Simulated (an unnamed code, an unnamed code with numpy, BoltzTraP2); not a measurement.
# ScRhN2 (invented, alpha-NaFeO2 type): deformation potentials from strained cells, part 2 of 2

Aim: how do the band edges of ScRhN2 (invented, alpha-NaFeO2 type) move and split under small strains? The cell was relaxed beforehand at this level; its volume lies 1.6 % under that of the starting entry.

unnamed code; DFT PBEsol, scalar-relativistic, plane waves, PAW.

So far. Step 5 (Strained cell: uniform, -0.5 %): The pressure is 4.27 GPa.

## Step 9: Strained cell: along z, -0.5 %

The opposite sign, so that central differences cancel the even orders.

input.yaml reads:

```yaml
crystal:
  lattice:
    - [1.5938457753, 0.9202072874, 4.5317237337]
    - [-1.5938457753, 0.9202072874, 4.5317237337]
    - [0.0, -1.8404145748, 4.5317237337]
  atoms:
    - { symbol: Sc, position: [1.0, 0.0, 0.0] }
    - { symbol: Rh, position: [0.5, 0.5, 0.5] }
    - { symbol: "N", position: [0.2436385682, 0.2436385682, 0.2436385682] }
    - { symbol: "N", position: [0.7563614318, 0.7563614318, 0.7563614318] }
kpoints:
  mp_grid: { grid: [12, 12, 12] }
hamiltonian:
  xc: pbesol
scf:
  occupations: { method: gaussian, width: 0.01 }
  n_extra_bands: 8
output:
  forces: true
  stress: true
  eigenvalues: true
  eigenstates:
    kpoints:
      - [0.0, 0.0, 0.0]
      - [-0.013977209, -0.013977209, -0.024474769]
      - [-0.013977209, -0.024474769, -0.013977209]
      - [-0.024474769, -0.013977209, -0.013977209]
      - [-0.066826624, -0.066826624, -0.189539766]
      - [-0.066826624, -0.189539766, -0.066826624]
      - [-0.189539766, -0.066826624, -0.066826624]
      - [-0.263367529, -0.263367529, -0.494647274]
      - [-0.263367529, -0.494647274, -0.263367529]
      - [-0.494647274, -0.263367529, -0.263367529]
  write_potential: true
  volumetric_format: npy
relax:
  adjacent_minimum: "off"
  f_tol: 0.002
  max_steps: 30
```

Started as:

```
dft run input.yaml --threads 2 --pin off --max-ram 5120MiB --backend cpu --events-out ev --progress --plain --runs-dir out
```

Numbers of over 12 decimals in the logs are rounded to 6 here.

The program printed:

```text
[...]
Crystal: 4 atoms, lattice volume = 39.879 Å³
Basis set: ecut = 420 eV, 795 PW (Γ), FFT grids on a1−a2, a2, −a2+a3, exchange–correlation on 48×72×48 points (8 copies of the dense FFT grid, shifted against one another)
Bands: 27, of which v1, the nominal top of the filled ones, is band 19 counted from 1 (18 counted from 0)
Symmetry: 12 space group operations
[...]
--- Relaxed structure (2 steps of the walk, 2 accepted, 0 SCFs on fresh bases) ---
  F+E_penalty+E_count = -9210.61449182 eV   max|allowed force component| = 1.065e-3 eV/Å
  atoms:
    - { symbol: Sc, position: [1.0, 5.551115123125783e-17, 0.0] }
    - { symbol: Rh, position: [0.5, 0.5, 0.5] }
    - { symbol: N, position: [0.243620, 0.243620, 0.243620] }
    - { symbol: N, position: [0.756380, 0.756380, 0.756380] }
[key lines of the parts left out:]
SCF converged after 6 iterations
Free energy (F): -9210.614492 eV
Fermi energy:    17.617151 eV
P = ⅓ Tr σ = 1.2250 GPa (12.250 kbar)
```

It took 4.2 s on 2 threads of AMD EPYC 9R45, shared host; peak memory 0.54 GiB.

From the run's Fermi level; bands 1 to 19 are filled. Levels at the listed points:

```tsv
k1	k2	k3	band 17 (eV)	band 18 (eV)	band 19 (eV)	band 20 (eV)	band 21 (eV)	band 22 (eV)
0	0	0	-1.836	-1.257	-1.047	0.2656	0.2656	3.01
-0.014	-0.014	-0.0245	-1.833	-1.264	-1.052	0.2688	0.3005	3.006
-0.014	-0.0245	-0.014	-1.833	-1.264	-1.052	0.2688	0.3005	3.006
-0.0245	-0.014	-0.014	-1.833	-1.264	-1.052	0.2688	0.3005	3.006
-0.0668	-0.0668	-0.1895	-1.657	-1.386	-0.6677	0.3378	1.284	2.818
-0.0668	-0.1895	-0.0668	-1.657	-1.386	-0.6677	0.3378	1.284	2.818
-0.1895	-0.0668	-0.0668	-1.657	-1.386	-0.6677	0.3378	1.284	2.818
-0.2634	-0.2634	-0.4946	-2.242	-1.335	-0.2511	0.4968	0.9464	2.91
-0.2634	-0.4946	-0.2634	-2.242	-1.335	-0.2511	0.4968	0.9464	2.91
-0.4946	-0.2634	-0.2634	-2.242	-1.335	-0.2511	0.4968	0.9464	2.91
```

## Step 10: Deformation potentials

Levels of different cells share no zero. Differences between bands need none; single edges are taken against a deep semicore band.

This step: DFT PBEsol, scalar-relativistic, plane waves, PAW (unnamed code with numpy post-processing).

This step gave:

```
modulus for uniform scaling (Voigt)     : 274.9 GPa
conduction volume potential             : -2.214 eV, from the deepest semicore band
valence volume potential                : -2.48 eV, from the deepest semicore band
longitudinal constants                  : 525.2, 525.2, 384.9 GPa, along x, y and z of the run's Cartesian frame, ions relaxed
effective acoustic potentials           : 3.95, 2.53 eV, electrons and holes, as the scattering model takes them: the volume part, with a shear part where a uniaxial potential or b and d were obtained; below cubic symmetry the r.m.s. over the strain directions that were run, each counted once
bulk modulus                            : 268.7 GPa
volume deformation potential of the gap : 0.266 eV, dE_gap/dlnV
pressure coefficient of the gap         : 1.8 meV/GPa
```

Central differences at +-0.005; hydro per unit volume strain; mean over a degenerate set; potential at the nuclei: smooth potential under a Gaussian of 0.2 Å, mean over atoms; neither reference gives absolute potentials. Deformation, by row:

```tsv
strain	band	point	kx (Å⁻¹)	ky (Å⁻¹)	kz (Å⁻¹)	dE/d(strain), from the electrostatic potential at the nuclei (eV)	the same from the deepest semicore band (eV)	lowest branch less the mean (eV)	highest branch less the mean (eV)
hydro	conduction	Γ	0	0	0	-	-2.214	0	0
hydro	conduction	(0.01,0.01,0.02)	0	0.024	-0.024	-	-2.22	-	-
hydro	conduction	(0.07,0.07,0.19)	0	0.279	-0.149	-	-2.384	-	-
hydro	valence	(0.26,0.26,0.49)	0	0.526	-0.47	-	-2.48	-	-
xx	conduction	Γ	0	0	0	-	-0.693	-1.913	1.913
xx	conduction	(0.01,0.01,0.02)	0	0.024	-0.024	-	-2.594	-	-
xx	conduction	(0.01,0.01,0.02)	0.021	-0.012	-0.024	-	0.144	-	-
xx	conduction	(0.07,0.07,0.19)	0	0.279	-0.149	-	-2.428	-	-
xx	conduction	(0.07,0.07,0.19)	0.242	-0.14	-0.149	-	-0.405	-	-
xx	valence	(0.26,0.26,0.49)	0	0.526	-0.47	-	-1.04	-	-
xx	valence	(0.26,0.26,0.49)	0.456	-0.263	-0.47	-	-3.933	-	-
zz	conduction	Γ	0	0	0	-	-5.201	0	0
zz	conduction	(0.01,0.01,0.02)	0	0.024	-0.024	-	-5.208	-	-
zz	conduction	(0.07,0.07,0.19)	0	0.279	-0.149	-	-4.928	-	-
zz	valence	(0.26,0.26,0.49)	0	0.526	-0.47	-	-1.47	-	-
```

One per cent more volume, by uniform scaling, moves the gap of 0.50 eV by +3 meV.

## Step 11: Summary of results

```yaml
modulus_for_uniform_scaling_voigt: 274.9 GPa
conduction_volume_potential: -2.214 eV, from the deepest semicore band
valence_volume_potential: -2.48 eV, from the deepest semicore band
longitudinal_constants: 525.2, 525.2, 384.9 GPa, along x, y and z of the run's Cartesian frame, ions relaxed
effective_acoustic_potentials: 3.95, 2.53 eV, electrons and holes, as the scattering model takes them: the volume part, with a shear part where a uniaxial potential or b and d were obtained; below cubic symmetry the r.m.s. over the strain directions that were run, each counted once
bulk_modulus: 268.7 GPa
volume_deformation_potential_of_the_gap: 0.266 eV, dE_gap/dlnV
pressure_coefficient_of_the_gap: 1.8 meV/GPa
```

**Reading.** The gap changes by 0.27 eV per unit of uniform volume strain, and by 2 meV per GPa of hydrostatic pressure. The gap hardly moves with uniform scaling of the cell. Pressure strains the axes unevenly, so the pressure coefficient follows from the strain along each axis and is not the volume potential over the bulk modulus. Differences between bands need no reference. Shifts of a single edge depend on the reference, and the one used here is not absolute. Spin–orbit coupling is left out, which can shift and split bands of the heavier elements. The structure was built on a prototype and is not known to exist; its stability against other structures was not tested. Below cubic symmetry pressure strains the axes unequally, so the pressure coefficient is built from the potentials along the axes and differs from −a/B.

[Launcher and loader lines and one remark on files are left out of these logs.]

[Logs are printed without paths, hosts, clocks, repeated set-up lines and the standing remarks that a program may print on its own settings, such as how far it seeks lower states.]

[Hosts, paths, dates, database ids (printed as entryN), source tags and the programs' standing remarks are cut or masked in the printed files.]
